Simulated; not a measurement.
# Simulated STM of Ru(0001)-(2x1)-Ce surface alloy, part 2 of 3

What would an STM show on Ru(0001)-(2x1)-Ce surface alloy at several biases?

Plane-wave DFT, PBE-D3(BJ), built-in PAW (the session's first sound run).

So far, work function, upper face (eV): step 2 (relaxing the slab) 3.05.

## Step 3: Images and spectra

This step: plane-wave DFT, PBE-D3(BJ), built-in PAW; Tersoff-Hamann images.

In the Tersoff-Hamann model the current follows the density of the states between the Fermi level and the bias, at the tip's place. That density is a faint tail, so the mesh is dense, empty bands are added and converged tightly, and narrow windows give the spectrum.

Input file input.yaml:

```yaml
crystal:
  lattice:
    - [5.4, 0.0, 0.0]
    - [1.35, 2.3382685902, 0.0]
    - [0.0, 0.0, 24.6432]
  atoms:
    - { symbol: Ru, position: [0.33333333, 0.66666667, 0.3449227373] }
    - { symbol: Ru, position: [0.83333333, 0.66666667, 0.3449227373] }
    - { symbol: Ru, position: [0.0, 0.0, 0.4316971822] }
    - { symbol: Ru, position: [0.5, 0.0, 0.4316971822] }
    - { symbol: Ru, position: [0.3375900608, 0.6624099392, 0.5171360899] }
    - { symbol: Ru, position: [0.8346488021, 0.6653511979, 0.5168435548] }
    - { symbol: Ru, position: [-0.012823034, 0.012823034, 0.6046888403] }
    - { symbol: Ce, position: [0.4894835383, 0.0105164617, 0.6293598482] }
kpoints:
  mp_grid: { grid: [12, 24, 1] }
hamiltonian:
  xc: pbe
  dispersion: d3bj
scf:
  occupations: { method: fermi_dirac, width: 0.05 }
  convergence: { dr2_threshold: 1.0e-09 }
  n_extra_bands: 18
efield:
  axis: 3
  dipole_correction: true
  ramp_position: 0.97
  ramp_width: 0.06
output:
  band_densities:
    - { e_range: [-0.2, 0] }
    - { e_range: [-0.7, 0] }
    - { e_range: [-1.5, 0] }
    - { e_range: [0, 0.2] }
    - { e_range: [0, 0.7] }
    - { e_range: [0, 1.5] }
    - { e_range: [-2.0, -1.8] }
    - { e_range: [-1.8, -1.6] }
    - { e_range: [-1.6, -1.4] }
    - { e_range: [-1.4, -1.2] }
    - { e_range: [-1.2, -1.0] }
    - { e_range: [-1.0, -0.8] }
    - { e_range: [-0.8, -0.6] }
    - { e_range: [-0.6, -0.4] }
    - { e_range: [-0.4, -0.2] }
    - { e_range: [0.2, 0.4] }
    - { e_range: [0.4, 0.6] }
    - { e_range: [0.6, 0.8] }
    - { e_range: [0.8, 1.0] }
    - { e_range: [1.0, 1.2] }
    - { e_range: [1.2, 1.4] }
    - { e_range: [1.4, 1.6] }
    - { e_range: [1.6, 1.8] }
    - { e_range: [1.8, 2.0] }
  band_residual_tolerance: 0.0001
  dos: { projected: true, e_range: [-5, 4] }
  write_potential: true
  write_density: true
  volumetric_format: npy
```

Started as:

```sh
> dft run input.yaml --threads 4 --pin off --max-ram 6144MiB --backend cpu --events-out ev --progress --plain --runs-dir out
```

Numbers of over 12 decimals in the logs are rounded to 6 here.

Log:

```text
Ce: projections on atomic orbitals take those of the free atom [Kr 4d10] 4f1 5s2 5p6 5d1 6s2, of charge +0.00 (hamiltonian.pseudopotentials.projection_atoms); the dataset's partial waves leave at most 1.4e-5 of an orbital's norm unspanned inside its sphere
[...]
Crystal: 8 atoms, lattice volume = 311.161 Å³
Basis set: ecut = 420 eV, 6073 PW (Γ)
Bands: 80, of which v1, the nominal top of the filled ones, is band 62 counted from 1 (61 counted from 0)
Symmetry: 2 space group operations
[...]
k-points: 85 of 288 (time reversal used)
[...]
SCF iter   1: F=—  HF=-47726.962170 eV  |F-HF|=—  |Δ(HF+E_count)|=         —  Δρ=1.91e-2  dr2=8.80e0  ethr=1.77e-3  p=0.166 e·Å  D=9.66e-2 V/Å  ΔV_dip=-2.38 eV  dr2_dipole=3.02e0  V_vac-E_F(+/−)=2.41/4.79 eV  ⟨swp⟩=8.4  Hψ=29822  notcnv=0  defer=14
[...]
SCF iter  12: F=-47726.860338 eV  HF=-47726.860338 eV  |F-HF|=8.00e-11  |Δ(HF+E_count)|=   4.58e-9  Δρ=2.75e-7  dr2=6.19e-10  ethr=1.00e-12  p=0.143 e·Å  D=8.33e-2 V/Å  ΔV_dip=-2.05 eV  dr2_dipole=5.97e-11  V_vac-E_F(+/−)=3.06/5.11 eV  ⟨swp⟩=3.9  Hψ=16344  notcnv=0
SCF 1 converged in 12 iterations: F = -47726.860338 eV  dr2 = 6.19e-10
[...]
NSCF: frozen V_eff on 85 k-points
efield: sawtooth ramp at fractional position 0.9700 (kept from the solve that this one continues, or follows in the run), width 0.0600; the density the first Hamiltonian is built on has a dipole p = 0.143 e·Å; the dipole correction subtracts the counter field D = 8.33e-2 V/Å, which shifts the + side's vacuum level by -2.05 eV against the − side's; the planar-averaged density in the ramp window peaks in size at 2.0e-6 e/Å³
WARN: The output density's exchange-correlation potential varies sharply where the density is thin. Do not read a vacuum level from v_tot or v_xc, or from such a field of the output density. On a cell that repeats whose density bears no net charge and no dipole along the vacuum's axis use v_es (v_loc + v_h of the components); under efield.dipole_correction with no amplitude use v_es + v_field, which holds any externa [...]
SCF converged after 12 iterations
Free energy (F): -47726.860338 eV
[...]
Internal energy: -47726.771987 eV  (E = F + TS)
E sigma→0 (E₀):  -47726.816162 eV
Entropy (-TS):   -0.088351 eV (-11.044 meV/atom)
Fermi energy:    6.101684 eV
Dipole field:    D = 0.083338 V/Å  (p = 0.143307 e·Å, saw-weighted, corrected)
Work function:   Φ+ = 3.0590 eV   Φ− = 5.1127 eV
[...]
--- Band table (eV; the first three rows and the last of 85) ---
  k-point 0: bands = [... 58 lower, 5.4850, 5.5668, 5.9360, 6.2377, 6.2678, 6.3783, 6.4209, 6.6931, ... 14 higher]
  k-point 1: bands = [... 58 lower, 5.4546, 5.5350, 5.8445, 6.1639, 6.2637, 6.3866, 6.4425, 6.5128, ... 14 higher]
  k-point 2: bands = [... 58 lower, 5.3614, 5.5002, 5.6283, 5.9065, 6.0874, 6.3338, 6.4056, 6.4741, ... 14 higher]
  k-point 84: bands = [... 58 lower, 5.5933, 5.7775, 5.8307, 6.0520, 6.3023, 6.3603, 6.6591, 6.7444, ... 14 higher]
--- Band densities, each state counted as filled ---
  window                                       electrons  max residual (eV)  cut levels
  e_range: [-0.2, 0]                            1.909722             5.1e-6           0
  e_range: [-0.7, 0]                            6.527778             5.1e-6           0
  e_range: [-1.5, 0]                           15.000000             5.1e-6           0
  e_range: [0, 0.2]                             2.368056             4.6e-5           0
  e_range: [0, 0.7]                            10.166667             5.0e-5           0
  e_range: [0, 1.5]                            25.708333             4.6e-5           0
  e_range: [-2, -1.8]                           2.506944             2.8e-6           0
  e_range: [-1.8, -1.6]                         2.256944             2.2e-6           0
  e_range: [-1.6, -1.4]                         2.000000             2.7e-6           0
  e_range: [-1.4, -1.2]                         1.993056             3.1e-6           0
  e_range: [-1.2, -1]                           2.298611             3.1e-6           0
  e_range: [-1, -0.8]                           1.930556             2.5e-6           0
  e_range: [-0.8, -0.6]                         2.270833             2.5e-6           0
  e_range: [-0.6, -0.4]                         1.840278             3.2e-6           0
  e_range: [-0.4, -0.2]                         1.770833             3.3e-6           0
  e_range: [0.2, 0.4]                           3.118056             5.0e-5           0
  e_range: [0.4, 0.6]                           3.305556             4.7e-5           0
  e_range: [0.6, 0.8]                           2.687500             4.6e-5           0
  e_range: [0.8, 1]                             4.215278             4.7e-5           0
  e_range: [1, 1.2]                             3.798611             4.5e-5           0
  e_range: [1.2, 1.4]                           4.187500             4.3e-5           0
  e_range: [1.4, 1.6]                           3.576389             4.3e-5           0
  e_range: [1.6, 1.8]                           2.062500             1.7e-5           0
  e_range: [1.8, 2]                             1.472222             7.4e-6           0
```

It took 50 s on 4 threads of AMD EPYC 9R45, shared host; peak memory 2.4 GiB; 3.3 min of CPU time.

The column dr2 measures how far the density is from self-consistency, as an energy; F and HF (Harris–Foulkes) agree once it is small.

This step gave:

- energy at zero smearing: -47726.8162 eV
- work function, upper face: 3.059 eV
- work function, lower face: 5.113 eV
- dipole along the normal: 0.1433 e·Å
- decay constant at -0.2 V: 0.9980 Å⁻¹
- decay constant at -0.7 V: 0.9479 Å⁻¹
- decay constant at -1.5 V: 0.9745 Å⁻¹
- decay constant at +0.2 V: 0.9907 Å⁻¹
- decay constant at +0.7 V: 0.8616 Å⁻¹
- decay constant at +1.5 V: 0.6849 Å⁻¹
- step between the vacuum levels: -2.054 eV

Tip height over the top atom over a1 and a2. Constant current at the density 6.293e-05 e/Å^3, sample bias +0.2 V.

Ten even steps from '0' (3.31 Å) to '9' (3.59 Å):
```
99998754210013567899
99998765321112457899
99999876432112456789
99999887643222356788
89999887654333446778
88888888765544455678
88888888776655556677
77777788877665556677
77777777777776666777
77766667777777777777
77665556677777777777
77655445667788888888
87654434456778888888
87754333345678888998
88764322234677889999
98765321123567889999
99875421012356789999
99876431001245788999
99987532000135678999
99987643100124578999
```
Columns: a1 from 0 to 0.95; rows upwards: a2 from 0 to 0.95.

Tip height over the top atom over a1 and a2. Constant current at the density 3.405e-04 e/Å^3, sample bias +0.7 V.

Values in Å, 12 rows by 16 columns, each cell a mean:
```
3.36 3.39 3.44 3.49 3.54 3.58 3.59 3.60 3.58 3.56 3.52 3.48 3.43 3.39 3.36 3.35
3.35 3.39 3.44 3.50 3.56 3.59 3.62 3.62 3.60 3.56 3.52 3.47 3.41 3.38 3.35 3.34
3.34 3.38 3.43 3.50 3.56 3.61 3.63 3.64 3.62 3.58 3.53 3.47 3.41 3.36 3.34 3.33
3.33 3.37 3.42 3.49 3.56 3.61 3.65 3.66 3.64 3.60 3.55 3.48 3.41 3.36 3.33 3.32
3.32 3.36 3.41 3.47 3.55 3.61 3.65 3.67 3.66 3.62 3.57 3.50 3.42 3.36 3.33 3.31
3.32 3.35 3.39 3.46 3.54 3.60 3.64 3.67 3.66 3.64 3.59 3.52 3.44 3.37 3.33 3.31
3.32 3.34 3.38 3.44 3.51 3.58 3.63 3.66 3.66 3.64 3.60 3.54 3.46 3.39 3.34 3.32
3.33 3.35 3.38 3.43 3.50 3.56 3.61 3.64 3.65 3.64 3.60 3.55 3.47 3.40 3.35 3.33
3.34 3.35 3.39 3.43 3.49 3.54 3.58 3.62 3.63 3.62 3.60 3.55 3.48 3.41 3.37 3.34
3.35 3.37 3.40 3.44 3.49 3.53 3.57 3.59 3.61 3.60 3.58 3.54 3.47 3.42 3.37 3.35
3.35 3.38 3.42 3.46 3.50 3.54 3.56 3.58 3.59 3.58 3.56 3.52 3.46 3.41 3.37 3.35
3.36 3.39 3.43 3.47 3.52 3.55 3.57 3.58 3.58 3.56 3.54 3.50 3.45 3.41 3.37 3.35
```
Columns: a1 from 0 to 0.95; rows upwards: a2 from 0 to 0.95.

Tip height over the top atom over a1 and a2. Constant current at the density 5.821e-05 e/Å^3, sample bias -0.2 V.

Ten even steps from '_' (3.40 Å) to '@' (3.56 Å):
```
@@@@@@@@%%**++--::..____..::--++**##%%@@
@@@@@@@@%%##**==--::..__....--==**##%%@@
@@@@@@@@@@%%##**==--::......::--++**##%%
%%@@@@@@@@%%%%##++==--::....::--==++**##
##%%%%@@@@%%%%##**++==--::::::--==++**##
####%%%%%%%%%%%%##**++==--------====++**
****####%%%%%%%%%%##**++====----====++++
++******####%%%%%%####**++++========++++
++++++++****####%%%%####****++++++++++++
++++++++++++**######%%######******++++++
++++========++****##############******++
++++==------====++**####%%%%########****
**++==--::::::--==++**####%%%%%%%%######
##**++--::::..::--==++**##%%%%%%%%%%%%##
##**++==::......::--==++**##%%%%%%@@%%%%
%%##**++--::..__..::--==++####%%@@@@@@@@
@@%%##++==::..____..::--==**##%%%%@@@@@@
@@@@%%**++--..______..::--++**##%%@@@@@@
@@@@%%##**==::..______..::==++##%%@@@@@@
@@@@@@%%##++==::..______..--==**##%%@@@@
```
Columns: a1 from 0 to 0.95; rows upwards: a2 from 0 to 0.95.

Tip height over the top atom over a1 and a2. Constant current at the density 2.993e-04 e/Å^3, sample bias -0.7 V.

Ten even steps from '0' (3.40 Å) to '9' (3.56 Å):
```
99987542100013467899
99987653210112456889
99987754321112356788
89888765432222345678
88887766543333345678
78877766554433445667
77777766655544455667
77666666666555555666
66666556666666666666
66655555566666666666
66554444556677777777
76544333456677888877
76543322345677888888
77643222234567889988
87653211123567889998
88654210012456889999
98764310001346789999
99865320000235689999
99876421000134678999
99876532000123568999
```
Columns: a1 from 0 to 0.95; rows upwards: a2 from 0 to 0.95.

Density over a1 and a2. Constant height 3.5 Å over the top atom, sample bias +1.5 V.

Ten even steps from '_' (1.86 × 1e-3 e/Å³) to '@' (2.88 × 1e-3 e/Å³):
```
____..::--==**##%%@@@@%%%%**++==::..____
____..::--==**##%%@@@@%%%%**++==::..____
____..::--==**##%%@@@@%%%%**++==::..____
____..::--==**##%%@@@@%%%%**++--::..____
____..::--==**##%%@@@@@@%%**++--::..____
____..::--==**##@@@@@@@@%%**++--::..____
____..::--==**##@@@@@@@@%%##++==::..____
______::--==**##@@@@@@@@%%##++==::..____
______..--==**##@@@@@@@@%%##++==::..____
______..--==**##@@@@@@@@%%##++==::..____
______..--==**##%%@@@@@@%%##++==::..____
______..--==**##%%@@@@@@%%##++==::..____
______..--==**##%%@@@@@@%%##++==::..____
______..--==++##%%@@@@@@%%##++==::..____
______..--==++##%%@@@@@@%%##++==::..____
______..--==++##%%@@@@@@%%##++==::..____
____....--==++##%%@@@@@@%%##++==::..____
____..::--==++##%%%%@@%%%%##++==::..____
____..::--==**##%%%%@@%%%%##++==::..____
____..::--==**##%%%%@@%%%%**++==::..____
```
Columns: a1 from 0 to 0.95; rows upwards: a2 from 0 to 0.95.

Local density of states 4 A over the top atom against energy, zero at the Fermi level; values in e/(Å³ eV):

| energy (eV) | mean over the cell | over Ce (atom 8) | over Ru (atom 7) |
| --- | --- | --- | --- |
| -1.90 | 2.8e-5 | 2.5e-5 | 3.1e-5 |
| -1.70 | 5.5e-5 | 4.9e-5 | 6.2e-5 |
| -1.50 | 2.1e-5 | 1.7e-5 | 2.5e-5 |
| -1.30 | 3.1e-5 | 2.6e-5 | 3.6e-5 |
| -1.10 | 6.3e-5 | 4.7e-5 | 7.7e-5 |
| -0.90 | 4.8e-5 | 4.3e-5 | 5.1e-5 |
| -0.70 | 1.1e-4 | 8.9e-5 | 1.2e-4 |
| -0.50 | 1.5e-4 | 1.3e-4 | 1.7e-4 |
| -0.30 | 2.7e-4 | 2.5e-4 | 2.8e-4 |
| -0.10 | 1.1e-4 | 9.3e-5 | 1.2e-4 |
| 0.10 | 1.2e-4 | 8.9e-5 | 1.4e-4 |
| 0.30 | 1.8e-4 | 1.9e-4 | 1.5e-4 |
| 0.50 | 1.6e-4 | 1.9e-4 | 1.2e-4 |
| 0.70 | 3.7e-4 | 4.7e-4 | 2.8e-4 |
| 0.90 | 0.00138 | 0.00159 | 0.00117 |
| 1.10 | 0.00111 | 0.00133 | 9.0e-4 |
| 1.30 | 0.00160 | 0.00179 | 0.00142 |
| 1.50 | 0.00204 | 0.00240 | 0.00169 |

States from -0.2 to 0 eV. The planar mean of the window's density by height over the top atom:

| height over the top atom (Å) | planar mean of the window's density (e/Å³) |
| --- | --- |
| 1.50 | 0.00288 |
| 1.75 | 0.00180 |
| 2.00 | 0.00112 |
| 2.25 | 6.9e-4 |
| 2.50 | 4.2e-4 |
| 2.75 | 2.6e-4 |
| 3.00 | 1.6e-4 |
| 3.25 | 9.6e-5 |
| 3.50 | 5.8e-5 |
| 3.75 | 3.5e-5 |
| 4.00 | 2.2e-5 |
| 4.25 | 1.3e-5 |
| 4.50 | 7.9e-6 |
| 4.75 | 4.8e-6 |
| 5.00 | 2.9e-6 |
| 5.25 | 1.7e-6 |
| 5.50 | 1.1e-6 |
| 5.75 | 6.4e-7 |
| 6.00 | 3.8e-7 |
| 6.25 | 2.3e-7 |
| 6.50 | 1.4e-7 |
| 6.75 | 8.5e-8 |
| 7.00 | 5.1e-8 |
| 7.25 | 3.1e-8 |

Projected DOS per atom over height of the atomic layer and energy from the Fermi level. Layers: Ru2 Ru2 Ru2 Ru Ce from below.

Ten even steps from '_' (0.2 states/eV) to '@' (10.1 states/eV), each cell a mean:
```
........##
........@@
....____@@
......__**
..______**
..______::
..______..
..__......
..__....__
..__....__
..____..__
::......__
::......__
......::__
........__
____....__
______..__
........__
........__
..__....__
__________
__....____
```
Columns: height of the atomic layer (Å) from 8.5 to 15.5 (not evenly spaced); rows upwards: energy from the Fermi level (eV) from -4.97 to 1.54.

Band density in the ca plane at fractional y = 0.000, with atoms of Ru and Ce within 0.2 Å of it.

Ten steps, logarithmic in the rise over the least value, from '0' (0.00 Å⁻³) to '9' (0.33 Å⁻³), each cell a mean:
```
22222124666531122124665543210000000000000000
22233213454422233213444433210000000000000000
23344211222212344321223332210000000000000000
23344211111112344321123332110000000000000000
22333211333322343211124443210000000000000000
12222113555521222111247764210000000000000000
11221123666531111111259985310000000000000000
12222123566531111111258985310000000000000000
22333222444421233222245654210000000000000000
23444321222211344222222333210000000000000000
23455421111111344211122222210000000000000000
22344322334311233211232332210000000000000000
22222223556531122113554433210000000000000000
22221124667631111114666543210000000000000000
```
Columns run along c (16.0 Å, from fractional 0.29 to 0.94 of the cell), rows up along a (5.4 Å). Atoms in or near the plane, at fractional coordinates: Ru at (0.43, 0.00), Ru at (0.43, 0.50), Ru at (0.60, 0.99), Ce at (0.63, 0.49).

Band density in the ca plane at fractional y = 0.000, with atoms of Ru and Ce within 0.2 Å of it.

Values in Å⁻³, 8 rows by 16 columns, each cell a mean:
```
0.02 0.03 0.03 0.15 0.05 0.03 0.02 0.20 0.15 0.03 0.01 0.00 0.00 0.00 0.00 0.00
0.04 0.08 0.02 0.03 0.02 0.08 0.03 0.04 0.06 0.03 0.01 0.00 0.00 0.00 0.00 0.00
0.03 0.06 0.02 0.04 0.02 0.05 0.03 0.02 0.07 0.03 0.00 0.00 0.00 0.00 0.00 0.00
0.02 0.02 0.04 0.21 0.08 0.01 0.02 0.05 0.45 0.06 0.00 0.00 0.00 0.00 0.00 0.00
0.02 0.03 0.03 0.15 0.07 0.02 0.02 0.05 0.35 0.05 0.00 0.00 0.00 0.00 0.00 0.00
0.04 0.08 0.02 0.02 0.02 0.06 0.03 0.02 0.04 0.02 0.00 0.00 0.00 0.00 0.00 0.00
0.03 0.06 0.02 0.05 0.02 0.05 0.03 0.05 0.06 0.03 0.01 0.00 0.00 0.00 0.00 0.00
0.02 0.02 0.04 0.19 0.07 0.02 0.02 0.22 0.14 0.03 0.01 0.00 0.00 0.00 0.00 0.00
```
Columns run along c (16.0 Å, from fractional 0.29 to 0.94 of the cell), rows up along a (5.4 Å). Atoms in or near the plane, at fractional coordinates: Ru at (0.43, 0.00), Ru at (0.43, 0.50), Ru at (0.60, 0.99), Ce at (0.63, 0.49).

Band density in the ca plane at fractional y = 0.000, with atoms of Ru and Ce within 0.2 Å of it.

Ten steps, logarithmic in the rise over the least value, from '0' (0.0 Å⁻³) to '9' (1.0 Å⁻³), each cell a mean:
```
33443335788653333236899864321100000000000000
34555434576543454335788654321000000000000000
34566543344334566433566544321000000000000000
35666643334334666533345443221000000000000000
34555533466434555433345544311000000000000000
33444334687643344333357875311000000000000000
23333335788753233333469986311000000000000000
33443335788753333333468986311000000000000000
34555434677543445443346764311000000000000000
34666543344334566543334443211000000000000000
35666643344334666533345443321000000000000000
34565533455433555434566554321000000000000000
33444334677643344335788754321000000000000000
23333335788753233247998764321100000000000000
```
Columns run along c (16.0 Å, from fractional 0.29 to 0.94 of the cell), rows up along a (5.4 Å). Atoms in or near the plane, at fractional coordinates: Ru at (0.43, 0.00), Ru at (0.43, 0.50), Ru at (0.60, 0.99), Ce at (0.63, 0.49).

By hand: a state at energy E under a flat barrier decays with κ = 0.512 √(barrier in eV) Å⁻¹. For the window at +0.2 V the mean barrier is 3.06 − (+0.10) = 2.96 eV, so κ = 0.88 Å⁻¹ for states at the zone centre; the fit gives 0.99 Å⁻¹. It is larger, as for states with momentum along the surface, which decay faster.

Over the biases and setpoints the corrugation runs from 0.16 to 0.36 Å.

(Continued in part 3 of 3.)

[Logs are printed without paths, hosts, clocks, repeated set-up lines and the standing remarks that a program may print on its own settings, such as how far it seeks lower states.]

[Hosts, paths, dates, database ids (printed as entryN), source tags and the programs' standing remarks are cut or masked in the printed files.]
